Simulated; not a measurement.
# Settings and their price: random alloy of the zinc-blende GaAs-InAs line, x = 0.625 (64 atoms)

The cell holds 64 atoms: 12 Ga, 32 As and 20 In. Cell: a = 12.050 Å, b = 12.050 Å, c = 12.050 Å, α = 90.0°, β = 90.0°, γ = 90.0°. It derives from GaAs and InAs. Zinc-blende GaAs-InAs: 64 atoms, 20 of 32 Ga sites given to In at random, cell and internal coordinates interpolated linearly between the end members (Vegard's rule); not relaxed, displaced by a Gaussian of 0.02 Å. Lattice constants are starting values near those of PBE.

Geometry: as built.

Reference run: Kohn-Sham DFT, PBE, PAW (set soft_2), plane waves, cutoff 420 eV, Γ point, gaussian smearing of 0.05 eV.

| Quantity | Value |
| --- | --- |
| r.m.s. force component | 0.4321 eV/Å |
| pressure | 1.529 GPa |
| SCF cycles | 12 |
| time | 45 s on 4 threads of Arm Neoverse V2, shared host |

Variants, in no order:
A. functional PBEsol
B. support functions low
C. dispersion D3(BJ)

Q: Order the variants from the smallest to the largest r.m.s. change of the forces.

B, C, A.

```
                 variant  Δ force, r.m.s. (meV/Å)  share of r.m.s. force (%)
B. support functions low                    0.287                     0.0665
    C. dispersion D3(BJ)                     1.30                      0.301
    A. functional PBEsol                     21.3                       4.93
```

[Logs are printed without paths, hosts, clocks, repeated set-up lines and the standing remarks that a program may print on its own settings, such as how far it seeks lower states.]

[Hosts, paths, dates, database ids (printed as entryN), source tags and the programs' standing remarks are cut or masked in the printed files.]
